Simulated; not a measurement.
Computed results, one entry a study.

**The 1T-IrO2 monolayer under a gate**

The cell holds 3 atoms: 2 O and 1 Ir. Cell: a = 3.136 Å, b = 3.136 Å, c = 33.998 Å, α = 90.0°, β = 90.0°, γ = 120.0°. Vacuum lies along c.

```xyz
3
Lattice="3.1357 0.0000 0.0000 -1.5678 2.7156 0.0000 0.0000 0.0000 33.9980" Properties=species:S:1:pos:R:3
O     1.5678    0.9052   16.1000
Ir    0.0000    0.0000   16.9990
O     0.0000    1.8104   17.8980
```

```yaml
method: plane-wave DFT, PBE-D3(BJ), built-in PAW (and 2 further levels or steps)
program: unnamed code
settings_of_one_run: cutoff 420 eV, 42×42×1 k-mesh, Fermi-Dirac occupations, smearing width 0.05 eV, 1 layers, stack 1T-IrO2 monolayer, gates one, above, added electrons 0, PAW set soft 2, distance from the layer to a gate 5 Å
cost: 10 runs, 4 min in all on 4 threads of Intel Xeon Platinum 8488C (Sapphire Rapids), shared host (the runs of this entry)
notes: The program’s warnings: xc potential rough in thin density. The first relaxation ran with spin and lost its moment, and the later runs have none; other magnetic states were not tried. Spin-orbit coupling is left out, which matters for the bands of elements this heavy.
gap_with_uncharged_gates: none
gate_voltage_at_6x1e13_holes_per_cm2: -4.85 V
gate_voltage_at_6x1e13_electrons_per_cm2: +4.78 V
total_capacitance_near_4x1e13_holes_per_cm2: 1.98 µF/cm²
```

Putting 6×10¹³ holes per cm² on the layer takes -4.85 V on the gate; how far the Fermi level moves against the bands is taken for single layers without spin and with an even electron count alone. Plates 5 Å apart would give 1.77 µF/cm² in vacuum; the computed total runs from 2.0 to 2.02 µF/cm². A value over that of the plates means that the screening charge has its centre outside the outer atoms; a low density of states works the other way.

[Logs are printed without paths, hosts, clocks, repeated set-up lines and the standing remarks that a program may print on its own settings, such as how far it seeks lower states.]

[Hosts, paths, dates, database ids (printed as entryN), source tags and the programs' standing remarks are cut or masked in the printed files.]

[Maps of the electrostatic potential energy from the program leave out the sawtooth potential of an applied field or a dipole correction, so their vacuum need not be flat; planar profiles and work functions include it.]
